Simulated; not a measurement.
# BP (model cell, started as NiAs type): following an unstable mode, part 3 of 3

Which phase does BP (model cell, started as NiAs type) fall into along its unstable mode, and how much energy does it gain?

DFT PBE, scalar-relativistic, plane waves, PAW; PAW set soft_1.

So far. Step 5 (Energy along the mode, all amplitudes (two of the runs …): The lowest of the steps tried is the last one, at 0.6 Å, 309 meV/atom below the parent; the bottom of the well need not coincide with a step. Step 7 (The new phase in its own primitive cell): The forces vanish by symmetry and the pressure is 0.000 GPa, within the tolerances set. The cell now holds 19.85 Å³/atom. The relaxed cell has a = 3.214, c = 8.875 Å (conventional setting).

The structure was built from a prototype and need not be the compound's stable phase.

## Step 8: Modes of the new phase, k-mesh 12×12×4, occupations fixed

A relaxed structure may still be a saddle point, so its zone-centre modes are computed. The response to a homogeneous field gives the Born charges and the dielectric tensor, and its change with displacement the Raman tensors.

input.yaml

```yaml
crystal:
  lattice:
    - [3.2140637984, 0.0, 0.0]
    - [-1.6070318992, 2.7834608988, 0.0]
    - [0.0, 0.0, 8.8754379638]
  atoms:
    - { symbol: B, position: [0.0, 0.0, 0.75] }
    - { symbol: B, position: [0.0, 0.0, 0.25] }
    - { symbol: P, position: [0.3333333333, 0.6666666667, 0.25] }
    - { symbol: P, position: [0.6666666667, 0.3333333333, 0.75] }
kpoints:
  mp_grid: { grid: [12, 12, 4] }
hamiltonian:
  xc: pbe
  pseudopotentials: { kind: paw, paw: { folder: soft_1 } }
scf:
  occupations: { method: fixed }
output:
  eigenvalues: true
phonons:
  method: dfpt
  dielectric: true
  rigid_motions: translations
  raman: true
```

Launch:

```
$ dft run input.yaml --threads 4 --pin off --max-ram 10240MiB --backend cpu --events-out ev --progress --plain --runs-dir out
```

Numbers of over 12 decimals in the logs are rounded to 6 here.

Output:

```text
[...]
Crystal: 4 atoms, lattice volume = 79.402 Å³
Basis set: ecut = 420 eV, 1589 PW (Γ), exchange–correlation on 48×48×120 points (8 copies of the dense FFT grid, shifted against one another)
Bands: 12, of which v1, the nominal top of the filled ones, is band 8 counted from 1 (7 counted from 0)
Symmetry: 24 space group operations
k-points: 164 of 576 (irreducible under 2 space group operations, time reversal used)
[...]
SCF iter   1: F=—  HF=-1825.007240 eV  |F-HF|=—  |Δ(HF+E_count)|=         —  Δρ=7.20e-2  dr2=4.97e0  ethr=3.10e-3  ⟨swp⟩=5.6  Hψ=12929  notcnv=0  defer=218
[...]
SCF iter   9: F=-1823.383427 eV  HF=-1823.383427 eV  |F-HF|=1.36e-12  |Δ(HF+E_count)|=  6.75e-11  Δρ=7.11e-8  dr2=2.98e-12  ethr=1.00e-12  ⟨swp⟩=11.9  Hψ=16669  notcnv=0
SCF 1 converged in 9 iterations: F = -1823.383427 eV  dr2 = 2.98e-12
[...]
DFPT response loops at Γ: preconditioner auto → Resta (q_TF=auto, 2.089 Å⁻¹)  ε∞=10.0 (no band partly filled); β = 1.00, the filter's whole step (`scf.mixing.beta` (0.50) is not read by the response loops at its default; to damp them type it under 1.00, their step now; it binds the ground state too); Broyden in place of MSR1
── the response to a field inside a basis, on 22×22×6 k-points: an SCF that follows is theirs, and a resumed run solves both again ──
Bands: 9, of which v1, the nominal top of the filled ones, is band 8 counted from 1 (7 counted from 0)
k-points: 396
[...]
Eigensolver: Dense (396 Hₖ)
SCF iter   1: F=—  HF=-1823.383033 eV  |F-HF|=—  |Δ(HF+E_count)|=         —  Δρ=1.00e-4  dr2=7.32e-6  ethr=1.00e-1
[...]
SCF iter   5: F=-1823.383033 eV  HF=-1823.383033 eV  |F-HF|=1.05e-10  |Δ(HF+E_count)|=   7.82e-9  Δρ=5.31e-7  dr2=7.43e-11  ethr=3.75e-11
SCF 1 converged in 5 iterations: F = -1823.383033 eV  dr2 = 7.43e-11
[...]
WARN: field response: ε∞ stands inside a basis, on 22×22×6 points; the force constants stand on the 12×12×4 k-mesh, whose period is 9.43 times the interband length at k = (0.3333, 0.3333, 0.0000), direct gap 0.610 eV, under 14: take them and everything formed from them as unconverged, and compare with a denser kpoints.mp_grid
SCF converged after 9 iterations
Free energy (F): -1823.383427 eV
[...]
Internal energy: -1823.383427 eV  (E = F + TS)
E sigma→0 (E₀):  -1823.383427 eV
Fermi energy:    3.163283 eV
[...]
--- Band table (eV; the first three rows and the last of 164) ---
  k-point 0: bands = [... 4 lower, 1.5051, 1.5051, 1.5144, 1.5144, 6.4966, 7.8009, 7.8009, 7.8390]
  k-point 1: bands = [... 4 lower, 1.5065, 1.5065, 1.5131, 1.5131, 6.9043, 7.8064, 7.8064, 7.8334]
  k-point 2: bands = [... 4 lower, 1.5098, 1.5098, 1.5098, 1.5098, 7.8197, 7.8197, 7.8197, 7.8197]
  k-point 163: bands = [... 4 lower, -2.2020, -2.2020, 1.8825, 1.8825, 5.4068, 5.4068, 9.2102, 9.2102]
--- Phonons (Γ-DFPT): 4 representative perturbations + reference, on 164 of 576 k-points (Σ response iterations 12) ---
  k mesh reduced under 2 symmetry operations, with k and −k counted as one. Each operation leaves every solved perturbation unchanged. A smaller set is not considered because the run solves the response to a homogeneous field
  ASR residual: 4.037e-5 → 0.000e0 eV/Å²; symmetrization residual: 4.619e-7 eV/Å²
  ASR residual per site (eV/Å²): 4.04e-5 4.04e-5 1.15e-5 1.15e-5
[...]
ε∞ (high-frequency dielectric tensor):
       16.235607     0.000000     0.000000
        0.000000    16.235607     0.000000
        0.000000     0.000000     2.793325
  ε⁰ (static dielectric tensor: ions relaxed, cell fixed):
       16.680799    -0.000000    -0.000000
       -0.000000    16.680799    -0.000000
       -0.000000    -0.000000     2.795204
  ε⁰ − ε∞ (ionic part):
        0.445192    -0.000000    -0.000000
       -0.000000     0.445192    -0.000000
       -0.000000    -0.000000     0.001879
  softest optical mode at Γ: 15.43 cm⁻¹; the repairs (sum rule, projections) moved no ω² at Γ by more than (1.07 cm⁻¹)²
  Born effective charges Z* (e; rows j = field, columns β = displacement):
    site 0:
         1.61816    0.00000    0.00000
        -0.00000    1.61816    0.00000
         0.00000    0.00000   -0.03263
    site 1:
         1.61816   -0.00000    0.00000
         0.00000    1.61816    0.00000
         0.00000    0.00000   -0.03263
    site 2:
        -1.61816   -0.00000    0.00000
        -0.00000   -1.61816    0.00000
         0.00000    0.00000    0.03263
    site 3:
        -1.61816    0.00000    0.00000
        -0.00000   -1.61816    0.00000
         0.00000    0.00000    0.03263
  Z* charge neutrality: 1.184e-3 e pre-enforcement
  solved inside a basis spanned on kpoints, on 22×22×6 k-points transformed towards the longest dipole: ε∞ is read to err by 6.2e-2, Z* by 9.8e-3 e (field_mesh: kpoints solves on kpoints); Z* is corrected for what the basis lacks
  Raman tensors (in the event stream and the table raman_tensors.tsv): an entry may err by 1.0e-1 Å², one of the second-order susceptibility by 8.5e-19 pm/V (basis, points and sum rule); their sum over the sites missed zero by 2.842e-14 Å² ahead of its enforcement
  optical modes at Γ without the LO–TO term, one row a degenerate level:
      ω (cm⁻¹)  modes    IR ((D/Å)²/amu)  static Raman (Å⁴/amu)  depolarisation
         15.43      2             0.0000               204.1679           0.750
         22.76      1             0.0000                 0.0000               —
        295.17      1             0.0000                 0.0000               —
        295.99      1             0.0061                 0.0000               —
        953.78      2             0.0000            153275.2948           0.750
        953.79      2            30.1546                 0.0000               —
  optical modes at Γ + LO–TO along q̂ = [1.0000, 0.0000, 0.0000]:
      ω (cm⁻¹)  modes    IR ((D/Å)²/amu)  static Raman (Å⁴/amu)  depolarisation
         15.43      2             0.0000               204.1679           0.750
         22.76      1             0.0000                 0.0000               —
        295.17      1             0.0000                 0.0000               —
        295.99      1             0.0061                 0.0000               —
        953.78      2             0.0000            153275.2948           0.750
        953.79      1            15.0773                 0.0000               —
        966.78      1            15.0773                 0.0000               —
  optical modes at Γ + LO–TO along q̂ = [0.0000, 1.0000, 0.0000]:
      ω (cm⁻¹)  modes    IR ((D/Å)²/amu)  static Raman (Å⁴/amu)  depolarisation
         15.43      2             0.0000               204.1679           0.750
         22.76      1             0.0000                 0.0000               —
        295.17      1             0.0000                 0.0000               —
        295.99      1             0.0061                 0.0000               —
        953.78      2             0.0000            153275.2948           0.750
        953.79      1            15.0773                 0.0000               —
        966.78      1            15.0773                 0.0000               —
  optical modes at Γ + LO–TO along q̂ = [0.0000, 0.0000, 1.0000]:
      ω (cm⁻¹)  modes    IR ((D/Å)²/amu)  static Raman (Å⁴/amu)  depolarisation
         15.43      2             0.0000               204.1679           0.750
         22.76      1             0.0000                 0.0000               —
        295.17      1             0.0000                 0.0000               —
        296.09      1             0.0061                 0.0000               —
        953.78      2             0.0000            153275.2948           0.750
        953.79      2            30.1546                 0.0000               —
```

Run time: 4.7 min. Hardware: 4 threads of Arm Neoverse V1, shared host; peak memory 2.6 GiB.

This step gave:

| Item | Value |
| --- | --- |
| sum-rule residual before enforcement | 4.04e-5 eV/Å² |
| miss of the charge sum rule | 0.001184 e |
| estimated error of the dielectric tensor | 0.06187 |
| estimated error of the Born charges | 0.009799 e |
| highest optical mode at the zone centre (no LO-TO term) | 953.8 cm⁻¹ |
| lowest optical zone-centre mode | 15.43 cm⁻¹ |
| mean high-frequency dielectric constant | 11.75 |
| largest Born charge (third of the trace) | 1.068 e |
| mean static dielectric constant | 12.05 |
| top of the zone-centre spectrum with the field | 966.8 cm⁻¹ |

Patterns of degenerate modes are one choice out of their space. Modes at Γ, with each element's share of the kinetic energy:

```csv
mode,frequency (cm⁻¹),symmetry,B %,P %
1,0.0,acoustic,26,74
2,0.0,acoustic,26,74
3,0.0,acoustic,26,74
4,15.4,E2g,26,74
5,15.4,E2g,26,74
6,22.8,B1g,26,74
7,295.2,B1g,74,26
8,296.0,A2u,74,26
9,953.8,not assigned,74,26
10,953.8,not assigned,74,26
11,953.8,not assigned,74,26
12,953.8,not assigned,74,26
```

Displacements in mode 4 (15.4 cm⁻¹), the largest set to 1:
```
B1   1.00 -0.15  0.00
B2  -1.00  0.15  0.00
P3  -1.00  0.15  0.00
P4   1.00 -0.15  0.00
```

Displacements in mode 7 (295.2 cm⁻¹), the largest set to 1:
```
B1   0.00  0.00 -1.00
B2   0.00  0.00  1.00
P3   0.00  0.00 -0.35
P4   0.00  0.00  0.35
```

Optical modes at the zone centre, without and with the macroscopic field of the longitudinal modes; each column is sorted by frequency, so a row need not hold one and the same mode. Modes with and without the field, by row:

```csv
rank among optical modes,no field (cm⁻¹),"q along (1, 0, 0) (cm⁻¹)","q along (0, 0, 1) (cm⁻¹)"
1,15.4,15.4,15.4
2,15.4,15.4,15.4
3,22.8,22.8,22.8
4,295.2,295.2,295.2
5,296,296,296.1
6,953.8,953.8,953.8
7,953.8,953.8,953.8
8,953.8,953.8,953.8
9,953.8,966.8,953.8
```

Born charge (rows field, columns displacement) (e), principal values of the symmetric part by kind of site:

```csv
atom,atoms with these values,low,middle,high,mean
B1,2,-0.03,1.62,1.62,1.07
P3,2,-1.62,-1.62,0.03,-1.07
```

In full for B1:

```
 1.62  0.00  0.00
 0.00  1.62  0.00
 0.00  0.00 -0.03
```

High-frequency dielectric tensor:

```
16.24  0.00  0.00
 0.00 16.24  0.00
 0.00  0.00  2.79
```

Static dielectric tensor (ions relaxed, fixed cell):

```
16.68  0.00  0.00
 0.00 16.68  0.00
 0.00  0.00  2.80
```

Transverse modes. Infrared lines, with heights relative to the strongest:

```csv
position (cm⁻¹),lines merged,relative intensity
15,1,0.0
23,1,0.0
295,1,0.0
296,1,0.0
954,2,100
```

Activity x (w_L - w)^4 (n + 1)/w, 532 nm, 300 K; the tensors are static ones, while 532 nm light lies above the computed direct gap, where resonance would change the heights; modes without the macroscopic field alone. Lines of the Raman spectrum (strongest = 100):

```csv
position (cm⁻¹),lines merged,relative intensity
15,1,100
23,1,0.0
295,1,0.0
296,1,0.0
954,2,71
```

Before it was imposed, the acoustic sum rule was missed by 4.0e-5 eV/Å² and the charge sum rule by 0.0012 e. Small misses are needed for a sound result but don't prove that mesh and cutoff are converged. The lowest optical mode is real, 15.4 cm⁻¹.

The log warns of the k mesh: “the force constants stand on the 12×12×4 k-mesh, whose period is 9.43 times the interband length at k = (0.3333, 0.3333, 0.0000), direct gap 0.610 eV, under 14: take them and everything formed from them as unconverged”.

## Step 9: Results

| Quantity | Value |
| --- | --- |
| unstable mode of the parent | q = (0, 0, 0), 441i cm⁻¹ |
| depth at the lowest point sampled | 309 meV/atom |
| largest atomic shift at that point | 0.6 Å |
| space group reached (within 0.01 Å) | P6_3/mmc |
| energy gained over the parent (first relaxation, on the mesh of the frozen mode) | 812 meV/atom |
| volume per atom, phase reached | 19.9 Å³ |
| gap on the k-mesh, phase reached | 0.597 eV |
| lowest optical zone-centre mode, phase reached | 15.4 cm⁻¹ |
| highest optical mode at the zone centre (no LO-TO term), phase reached | 954 cm⁻¹ |

In words: Along this mode the structure falls into P6_3/mmc, 812 meV/atom below the parent. At the parent's cell the well is 309.4 meV/atom deep on the steps tried, with its lowest point at a shift of 0.6 Å. That is the last step tried, so the steps alone don't bracket the bottom of the well. Relaxing atoms and cell changes the gain by +503.09 meV/atom against the lowest step (energies at zero smearing). Most of the total comes from this relaxation. The end point has the space group of the parent. The new phase has no imaginary mode at the zone centre of its cell; other wavevectors were not checked. Of the 2 patterns followed to their end from this parent, this one reaches the lowest energy. Each path keeps the symmetry of its pattern, so a lower phase may lie along a pattern not tried. With the field response the log warns that the k mesh is coarse for the force constants too, so the frequencies may not be converged. With no gap, or one that is small against the smearing, the frequencies hang on the k mesh and the smearing, most of all near Kohn anomalies. A phonon run warned that its eigensolver left some bands unconverged in a pass. The starting cell was built on a prototype and not taken from a measurement, so the phase need not exist.

[Logs are printed without paths, hosts, clocks, repeated set-up lines and the standing remarks that a program may print on its own settings, such as how far it seeks lower states.]

[Hosts, paths, dates, database ids (printed as entryN), source tags and the programs' standing remarks are cut or masked in the printed files.]
